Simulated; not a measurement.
# FeCo/AlN/Ag: conductance against the thickness of the layer, part 6 of 7

Aim: the conductance of FeCo/AlN/Ag junctions as the barrier thickens. The lower electrode is FeCo B2(001), the upper one Ag fcc(001); the barrier is AlN rock salt(001) (non-polar). In the first transport cell, after relaxation, the nearest pair of electrode and barrier is Co–N at 2.04 Å, along the normal, at the lower face and Ag–N at 2.59 Å, along the normal, at the upper one. All share a net of side 2.859 Å, which strains the lower electrode by +0.7 %, the upper one by -2.6 % and the barrier by -0.7 %, against typed lattice constants near PBE's. The first steps treat the bulk electrodes alone.

PBE DFT, plane waves, PAW files (the session's first sound run).

So far, resistance-area product beyond the leads (Ω um²): step 6 (conductance on a fine mesh, atomic planes in the barrier 2 …) 0.0421; step 7 (29 atoms, atomic planes in the barrier 3, gap between the …) 0.209; step 8 (31 atoms, atomic planes in the barrier 4, gap between the …) 1.35.

The structure was built from a prototype and need not be the compound's stable phase.

## 9. Conductance, atomic planes in the barrier 5, gap between the electrodes 12.83 Å

Level of this step: PBE DFT, plane waves, PAW files; ballistic transmission by layer matching between semi-infinite leads.

System of this step: FeCo/AlN/Ag. The cell holds 33 atoms: 8 Co, 7 Fe, 5 N, 5 Al and 8 Ag. Its edges and angles: a = 2.859 Å, b = 2.859 Å, c = 61.417 Å, α = 90.0°, β = 90.0°, γ = 90.0°. Regions: left electrode, 15 atoms (8 Co and 7 Fe); barrier, 10 atoms (5 N and 5 Al); right electrode, 8 atoms (8 Ag). Vacuum lies along c.

Barrier layers are added or taken out in the middle, and the relaxed faces stay.

File input.yaml:

```yaml
crystal:
  lattice:
    - [2.859, 0.0, 0.0]
    - [0.0, 2.859, 0.0]
    - [0.0, 0.0, 61.4168819011]
  atoms:
    - { symbol: Co, position: [0.5, 0.5, 0.1139751772], spin: 1.7 }
    - { symbol: Fe, position: [0.0, 0.0, 0.1369830242], spin: 2.4 }
    - { symbol: Co, position: [0.5, 0.5, 0.1599908712], spin: 1.7 }
    - { symbol: Fe, position: [0.0, 0.0, 0.1829987182], spin: 2.4 }
    - { symbol: Co, position: [0.5, 0.5, 0.2060065652], spin: 1.7 }
    - { symbol: Fe, position: [0.0, 0.0, 0.2290144122], spin: 2.4 }
    - { symbol: Co, position: [0.5, 0.5, 0.2520222592], spin: 1.7 }
    - { symbol: Fe, position: [0.0, 0.0, 0.2750301062], spin: 2.4 }
    - { symbol: Co, position: [0.5, 0.5, 0.2980379532], spin: 1.7 }
    - { symbol: Fe, position: [0.0, 0.0, 0.3210458002], spin: 2.4 }
    - { symbol: Co, position: [0.5, 0.5, 0.3440536472], spin: 1.7 }
    - { symbol: Fe, position: [0.0, 0.0, 0.3670614942], spin: 2.4 }
    - { symbol: Co, position: [0.5, 0.5, 0.3900693412], spin: 1.7 }
    - { symbol: Fe, position: [0.0, 0.0, 0.4130771882], spin: 2.4 }
    - { symbol: Co, position: [0.5, 0.5, 0.4337512802], spin: 1.7 }
    - { symbol: "N", position: [0.5, 0.5, 0.4669098603] }
    - { symbol: Al, position: [0.0, 0.0, 0.4657165524] }
    - { symbol: "N", position: [0.0, 0.0, 0.5000568078] }
    - { symbol: Al, position: [0.5, 0.5, 0.4998629772] }
    - { symbol: "N", position: [0.5, 0.5, 0.5334199716] }
    - { symbol: Al, position: [0.0, 0.0, 0.533226141] }
    - { symbol: "N", position: [0.0, 0.0, 0.5668259565] }
    - { symbol: Al, position: [0.5, 0.5, 0.5665464839] }
    - { symbol: "N", position: [0.5, 0.5, 0.6004688407] }
    - { symbol: Al, position: [0.0, 0.0, 0.5999259453] }
    - { symbol: Ag, position: [0.5, 0.5, 0.6427204646] }
    - { symbol: Ag, position: [0.0, 0.0, 0.6769162114] }
    - { symbol: Ag, position: [0.5, 0.5, 0.7117676466] }
    - { symbol: Ag, position: [0.0, 0.0, 0.7466190818] }
    - { symbol: Ag, position: [0.5, 0.5, 0.7814705171] }
    - { symbol: Ag, position: [0.0, 0.0, 0.8163219523] }
    - { symbol: Ag, position: [0.5, 0.5, 0.8511733875] }
    - { symbol: Ag, position: [0.0, 0.0, 0.8860248228] }
magnetization:
  spin_polarized: true
kpoints:
  mp_grid: { grid: [10, 10, 1] }
scf:
  occupations: { method: fermi_dirac, width: 0.1 }
  max_iter: 150
hamiltonian:
  xc: pbe
output:
  transmission:
    kmesh: [28, 28]
    e_range: [-0.26, 0.27]
    de: 0.0375
    leads: [[6, 8], [29, 30]]
```

Command:

```bash
$ dft run input.yaml --threads 4 --pin off --max-ram 10240MiB --backend cpu --events-out ev --progress --plain --runs-dir out
```

Numbers of over 12 decimals in the logs are rounded to 6 here.

Output:

```text
[...]
Crystal: 33 atoms, lattice volume = 502.014 Å³
Basis set: ecut = 420 eV, 9833 PW (Γ)
Bands: 283, of which v1, the nominal top of the filled ones, is band 220 counted from 1 (219 counted from 0)
Symmetry: 8 space group operations
[...]
k-points: 21 of 100
[...]
Starting moments: Σ|m| = 30.4 μB on 15 of 33 sites
[...]
slowest decay  : 0.0033 /Å at (0.3571, 0.0357)
[...]
filled         : 7.9 meV over the level at which it is neutral
    channels       : 8.890306e-1 up, 8.890306e-1 down
[...]
slowest decay  : 0.1397 /Å at (0.4286, 0.3929)
  junction   : crystal 0 to crystal 1, 16.18 to 46.23 Å
    transmission   : 2.321239e-4 up, 2.458130e-5 down
[...]
resistance     : 7.8275e0 Ω µm² beyond half of each lead's own
[key lines of the parts left out:]
SCF converged after 16 iterations
Magnetization: 33.1033 μB (236.5516 up, 203.4484 down)
Free energy (F): -137714.197117 eV
Fermi energy:    12.194885 eV
```

Run time: 17 min. Hardware: 4 threads of Arm Neoverse V1, shared host; peak memory 5.6 GiB.

Each spin. The transmission, zone mean by energy, zero at the Fermi level:

| energy (eV) | transmission, up | transmission, down |
| --- | --- | --- |
| -0.260 | 7.5e-4 | 4.7e-5 |
| -0.223 | 4.0e-4 | 2.5e-5 |
| -0.185 | 3.5e-4 | 1.5e-5 |
| -0.147 | 3.4e-4 | 1.5e-5 |
| -0.110 | 3.2e-4 | 1.6e-5 |
| -0.072 | 3.0e-4 | 2.0e-5 |
| -0.035 | 2.5e-4 | 2.1e-5 |
| 0.003 | 2.3e-4 | 2.5e-5 |
| 0.040 | 2.3e-4 | 2.8e-5 |
| 0.077 | 2.2e-4 | 3.3e-5 |
| 0.115 | 2.4e-4 | 3.7e-5 |
| 0.152 | 2.5e-4 | 4.1e-5 |
| 0.190 | 2.5e-4 | 5.1e-5 |
| 0.228 | 2.6e-4 | 5.5e-5 |
| 0.265 | 2.6e-4 | 6.3e-5 |

G = 1.3e11 S/m² (1/G = 7.83 Ω µm²), 0.17 times the step before of this kind. The largest error estimate is 20 %, from the mesh across the current. In the worse lead the potential repeats within 25.2 meV, which the program flags as too much for a lead, so G carries that doubt.

## 10. Conductance on a fine mesh, 35 atoms

System of this step: FeCo/AlN/Ag. The cell holds 35 atoms: 8 Co, 7 Fe, 6 N, 6 Al and 8 Ag. Cell: a = 2.859 Å, b = 2.859 Å, c = 63.466 Å, α = 90.0°, β = 90.0°, γ = 90.0°. Regions: left electrode, 15 atoms (8 Co and 7 Fe); barrier, 12 atoms (6 N and 6 Al); right electrode, 8 atoms (8 Ag). Vacuum lies along c.

Barrier layers are added or taken out in the middle, and the relaxed faces stay.

File input.yaml:

```yaml
crystal:
  lattice:
    - [2.859, 0.0, 0.0]
    - [0.0, 2.859, 0.0]
    - [0.0, 0.0, 63.4659433932]
  atoms:
    - { symbol: Co, position: [0.5, 0.5, 0.1102953746], spin: 1.7 }
    - { symbol: Fe, position: [0.0, 0.0, 0.1325603902], spin: 2.4 }
    - { symbol: Co, position: [0.5, 0.5, 0.1548254059], spin: 1.7 }
    - { symbol: Fe, position: [0.0, 0.0, 0.1770904215], spin: 2.4 }
    - { symbol: Co, position: [0.5, 0.5, 0.1993554371], spin: 1.7 }
    - { symbol: Fe, position: [0.0, 0.0, 0.2216204528], spin: 2.4 }
    - { symbol: Co, position: [0.5, 0.5, 0.2438854684], spin: 1.7 }
    - { symbol: Fe, position: [0.0, 0.0, 0.266150484], spin: 2.4 }
    - { symbol: Co, position: [0.5, 0.5, 0.2884154997], spin: 1.7 }
    - { symbol: Fe, position: [0.0, 0.0, 0.3106805153], spin: 2.4 }
    - { symbol: Co, position: [0.5, 0.5, 0.3329455309], spin: 1.7 }
    - { symbol: Fe, position: [0.0, 0.0, 0.3552105466], spin: 2.4 }
    - { symbol: Co, position: [0.5, 0.5, 0.3774755622], spin: 1.7 }
    - { symbol: Fe, position: [0.0, 0.0, 0.3997405778], spin: 2.4 }
    - { symbol: Co, position: [0.5, 0.5, 0.4197471861], spin: 1.7 }
    - { symbol: "N", position: [0.5, 0.5, 0.4518352083] }
    - { symbol: Al, position: [0.0, 0.0, 0.4506804275] }
    - { symbol: "N", position: [0.0, 0.0, 0.4839119734] }
    - { symbol: Al, position: [0.5, 0.5, 0.4837244008] }
    - { symbol: "N", position: [0.5, 0.5, 0.5161979741] }
    - { symbol: Al, position: [0.0, 0.0, 0.5160104015] }
    - { symbol: "N", position: [0.0, 0.0, 0.5484839747] }
    - { symbol: Al, position: [0.5, 0.5, 0.5482964022] }
    - { symbol: "N", position: [0.5, 0.5, 0.5808114139] }
    - { symbol: Al, position: [0.0, 0.0, 0.5805409644] }
    - { symbol: "N", position: [0.0, 0.0, 0.6133681039] }
    - { symbol: Al, position: [0.5, 0.5, 0.6128427365] }
    - { symbol: Ag, position: [0.0, 0.0, 0.6542555919] }
    - { symbol: Ag, position: [0.5, 0.5, 0.6873472948] }
    - { symbol: Ag, position: [0.0, 0.0, 0.7210735166] }
    - { symbol: Ag, position: [0.5, 0.5, 0.7547997383] }
    - { symbol: Ag, position: [0.0, 0.0, 0.7885259601] }
    - { symbol: Ag, position: [0.5, 0.5, 0.8222521819] }
    - { symbol: Ag, position: [0.0, 0.0, 0.8559784036] }
    - { symbol: Ag, position: [0.5, 0.5, 0.8897046254] }
magnetization:
  spin_polarized: true
kpoints:
  mp_grid: { grid: [10, 10, 1] }
scf:
  occupations: { method: fermi_dirac, width: 0.1 }
  max_iter: 150
hamiltonian:
  xc: pbe
output:
  transmission:
    kmesh: [28, 28]
    e_range: [-0.26, 0.27]
    de: 0.0375
    leads: [[6, 8], [31, 32]]
```

Output:

```text
Engine: dft, aarch64-unknown-linux-gnu
Pseudopotentials: kind: paw
Pseudopotential: Co, paw, valence charge 17, recommended cutoff 420 eV (normal), Co.paw
Pseudopotential: Fe, paw, valence charge 16, recommended cutoff 420 eV (normal), Fe.paw
Pseudopotential: N, paw, valence charge 5, recommended cutoff 420 eV (normal), N.paw
Pseudopotential: Al, paw, valence charge 3, recommended cutoff 420 eV (normal), Al.paw
Pseudopotential: Ag, paw, valence charge 19, recommended cutoff 420 eV (normal), Ag.paw
Functional definition: PBE
  parameter kappa = 0.804
  parameter beta = 0.066725
  exchange = pbe_x(kappa = kappa, mu = beta*pi^2/3)
  correlation = pbe_c(beta = beta)
Crystal: 35 atoms, lattice volume = 518.763 Å³
Basis set: ecut = 420 eV, 10153 PW (Γ)
Bands: 288, of which v1, the nominal top of the filled ones, is band 224 counted from 1 (223 counted from 0)
Symmetry: 8 space group operations
Space group: P4mm (ITA 99), of the structure as read, at distance tolerance 8.0e-5 Å
Magnetic group: BNS 99.163 (UNI 823), of the structure as read, at distance tolerance 8.0e-5 Å
k-points: 21 of 100
Non-local potential: Co, projectors of the file, l = 0: 3, l = 1: 2, l = 2: 3, l = 3: 1
Non-local potential: Fe, projectors of the file, l = 0: 3, l = 1: 2, l = 2: 3, l = 3: 1
Non-local potential: N, projectors of the file, l = 0: 2, l = 1: 2, l = 2: 1
Non-local potential: Al, projectors of the file, l = 0: 2, l = 1: 2, l = 2: 1
Non-local potential: Ag, projectors of the file, l = 0: 3, l = 1: 2, l = 2: 2, l = 3: 1
PAW form: soft (Blöchl's): semilocal exchange-correlation on the pseudo side does not see the compensation charge
PAW one-centre angular grid: Co, 590 points (default); XC on 64 Gauss nodes
PAW one-centre angular grid: Fe, 590 points (default); XC on 64 Gauss nodes
PAW one-centre angular grid: N, 110 points (default); XC on 64 Gauss nodes
PAW one-centre angular grid: Al, 110 points (default); XC on 64 Gauss nodes
PAW one-centre angular grid: Ag, 590 points (default); XC on 64 Gauss nodes
Initial density: superposition of atomic densities (neutral atoms: chi_scale 0, normalization atom)
Starting moments: Σ|m| = 30.4 μB on 15 of 35 sites
Initial wavefunctions: pseudopotential atomic-orbital guess
Functional: x = pbe(κ = 0.804, μ = 0.219515), c = pbe(β = 0.066725)
SCF iter   1: F=—  HF=-138647.413258 eV  |F-HF|=—  |Δ(HF+E_count)|=         —  Δρ=6.73e-2 (↑5.27e-2 ↓6.73e-2)  dr2=2.50e3  dr2_m=4.60e0  M=32.002 μB ∫|m|=32.518 μB  β_m=0.30  ethr=3.10e-3  ⟨swp⟩=7.8  Hψ=52124  notcnv=0  defer=419
Mixer restart at iter 1: flushing history
preconditioner: auto → LDOS  [metal: Δε(μ)=0.006 eV  Ē_g=8.212 eV  σ=0.100 eV  W_gap=0.02  n_scr=176 (ndim 8)  ℏωp=26.5 eV  f_vac=0.179  D(μ)=22.61/eV (n_scr^D=196)]
spin=Collinear: LDOS preconditioning applied to the charge; magnetization (m = ρ↑ − ρ↓) channel mixes plain (no charge-response kernel on spin).
SCF iter   2: F=—  HF=-138631.904411 eV  |F-HF|=—  |Δ(HF+E_count)|=    1.55e1  Δρ=4.63e-2 (↑4.63e-2 ↓3.13e-2)  dr2=8.74e2  dr2_m=4.45e0  M=32.995 μB ∫|m|=33.837 μB  β_m=0.39  ethr=3.10e-3  ⟨swp⟩=2.7  Hψ=21498  notcnv=0  defer=1300
SCF iter   3: F=—  HF=-138636.871109 eV  |F-HF|=—  |Δ(HF+E_count)|=    4.97e0  Δρ=1.90e-2 (↑1.18e-2 ↓1.90e-2)  dr2=1.88e2  dr2_m=7.39e-1  M=32.993 μB ∫|m|=34.368 μB  β_m=0.40  ethr=3.10e-3  ⟨swp⟩=2.8  Hψ=20565  notcnv=0  defer=1352
SCF iter   4: F=—  HF=-138637.923071 eV  |F-HF|=—  |Δ(HF+E_count)|=    1.05e0  Δρ=1.02e-2 (↑1.02e-2 ↓6.36e-3)  dr2=2.67e0  dr2_m=1.24e-1  M=33.200 μB ∫|m|=35.056 μB  β_m=0.40  ethr=3.10e-3  ⟨swp⟩=2.1  Hψ=14714  notcnv=0  defer=1385
SCF iter   5: F=—  HF=-138638.092029 eV  |F-HF|=—  |Δ(HF+E_count)|=   1.69e-1  Δρ=2.68e-3 (↑2.68e-3 ↓2.51e-3)  dr2=6.62e-1  dr2_m=1.39e-2  M=33.178 μB ∫|m|=35.162 μB  β_m=0.49  ethr=5.96e-4  ⟨swp⟩=2.2  Hψ=17764  notcnv=0  defer=1405
SCF iter   6: F=—  HF=-138638.102821 eV  |F-HF|=—  |Δ(HF+E_count)|=   1.08e-2  Δρ=1.77e-3 (↑1.77e-3 ↓1.42e-3)  dr2=9.87e-2  dr2_m=4.80e-3  M=33.130 μB ∫|m|=35.169 μB  β_m=0.50  ethr=1.48e-4  ⟨swp⟩=1.9  Hψ=17113  notcnv=0  defer=1414
SCF iter   7: F=—  HF=-138638.111138 eV  |F-HF|=—  |Δ(HF+E_count)|=   8.32e-3  Δρ=5.71e-4 (↑5.71e-4 ↓5.69e-4)  dr2=1.77e-2  dr2_m=6.95e-4  M=33.110 μB ∫|m|=35.193 μB  β_m=0.44  ethr=2.20e-5  ⟨swp⟩=1.8  Hψ=16263  notcnv=0  defer=1403
SCF iter   8: F=—  HF=-138638.111257 eV  |F-HF|=—  |Δ(HF+E_count)|=   1.19e-4  Δρ=3.94e-4 (↑3.94e-4 ↓2.99e-4)  dr2=1.14e-3  dr2_m=3.83e-4  M=33.105 μB ∫|m|=35.206 μB  β_m=0.50  ethr=3.94e-6  ⟨swp⟩=2.1  Hψ=16855  notcnv=0  defer=1404
SCF iter   9: F=—  HF=-138638.111373 eV  |F-HF|=—  |Δ(HF+E_count)|=   1.16e-4  Δρ=1.61e-4 (↑1.46e-4 ↓1.61e-4)  dr2=4.53e-4  dr2_m=9.46e-5  M=33.105 μB ∫|m|=35.211 μB  β_m=0.58  ethr=2.54e-7  ⟨swp⟩=2.6  Hψ=18602  notcnv=0  defer=1404
SCF iter  10: F=—  HF=-138638.111407 eV  |F-HF|=—  |Δ(HF+E_count)|=   3.47e-5  Δρ=9.20e-5 (↑9.20e-5 ↓6.58e-5)  dr2=1.36e-4  dr2_m=1.12e-5  M=33.104 μB ∫|m|=35.212 μB  β_m=0.53  ethr=1.01e-7  ⟨swp⟩=2.1  Hψ=17196  notcnv=0  defer=1404
SCF iter  11: F=—  HF=-138638.111391 eV  |F-HF|=—  |Δ(HF+E_count)|=   1.67e-5  Δρ=3.98e-5 (↑3.98e-5 ↓3.47e-5)  dr2=2.89e-5  dr2_m=3.20e-6  M=33.104 μB ∫|m|=35.212 μB  β_m=0.51  ethr=3.04e-8  ⟨swp⟩=2.4  Hψ=17887  notcnv=0  defer=1404
SCF iter  12: F=—  HF=-138638.111388 eV  |F-HF|=—  |Δ(HF+E_count)|=   2.44e-6  Δρ=1.86e-5 (↑1.86e-5 ↓1.83e-5)  dr2=4.88e-6  dr2_m=7.87e-7  M=33.104 μB ∫|m|=35.212 μB  β_m=0.46  ethr=6.46e-9  ⟨swp⟩=2.9  Hψ=19143  notcnv=0  defer=1404
SCF iter  13: F=—  HF=-138638.111388 eV  |F-HF|=—  |Δ(HF+E_count)|=   2.05e-7  Δρ=6.70e-6 (↑4.78e-6 ↓6.70e-6)  dr2=7.25e-7  dr2_m=6.83e-8  M=33.104 μB ∫|m|=35.212 μB  β_m=0.50  ethr=1.09e-9  ⟨swp⟩=2.1  Hψ=16837  notcnv=0  defer=1404
SCF iter  14: F=—  HF=-138638.111388 eV  |F-HF|=—  |Δ(HF+E_count)|=   7.71e-8  Δρ=2.30e-6 (↑1.95e-6 ↓2.30e-6)  dr2=2.32e-7  dr2_m=6.43e-9  M=33.104 μB ∫|m|=35.212 μB  β_m=0.44  ethr=1.62e-10  ⟨swp⟩=2.1  Hψ=20201  notcnv=0  defer=1404
SCF iter  15: F=—  HF=-138638.111388 eV  |F-HF|=—  |Δ(HF+E_count)|=   6.55e-9  Δρ=1.12e-6 (↑7.12e-7 ↓1.12e-6)  dr2=1.88e-8  dr2_m=2.64e-9  M=33.104 μB ∫|m|=35.212 μB  β_m=0.53  ethr=5.18e-11  ⟨swp⟩=2.1  Hψ=16152  notcnv=0  defer=1404
```

Elapsed: 13 min, on 4 threads; peak memory 5.7 GiB.

Residual by cycle:

cycle, log10 residual and a bar from the least value:
```
        1        3.4 ##############################
        2        2.9 #############################
        4        0.4 ######################
        5       -0.2 ####################
        6       -1.0 ##################
        7       -1.8 ################
        9       -3.3 ############
       10       -3.9 ##########
       11       -4.5 #########
       12       -5.3 #######
       14       -6.6 ###
       15       -7.7
```

The run was cut off at its time limit.

After 15 cycles the residual stands at 1.9e-8.

## 11. Decay with thickness

This step: Fit of the logarithm of the conductance against the barrier's thickness, from PBE DFT, plane waves, PAW files.

No new run: the logarithm is fitted against the thickness.

Numbers from this step:

```
decay constant of the conductance : 0.85 Å⁻¹
r.m.s. misfit of ln G             : 0.06
```

From the end points alone, β = ln(2.28e+13 / 1.28e+11) / 6.14 Å = 5.19 / 6.14 Å = 0.84 Å⁻¹.

[end of part 6 of 7]

[Logs are printed without paths, hosts, clocks, repeated set-up lines and the standing remarks that a program may print on its own settings, such as how far it seeks lower states.]

[Hosts, paths, dates, database ids (printed as entryN), source tags and the programs' standing remarks are cut or masked in the printed files.]
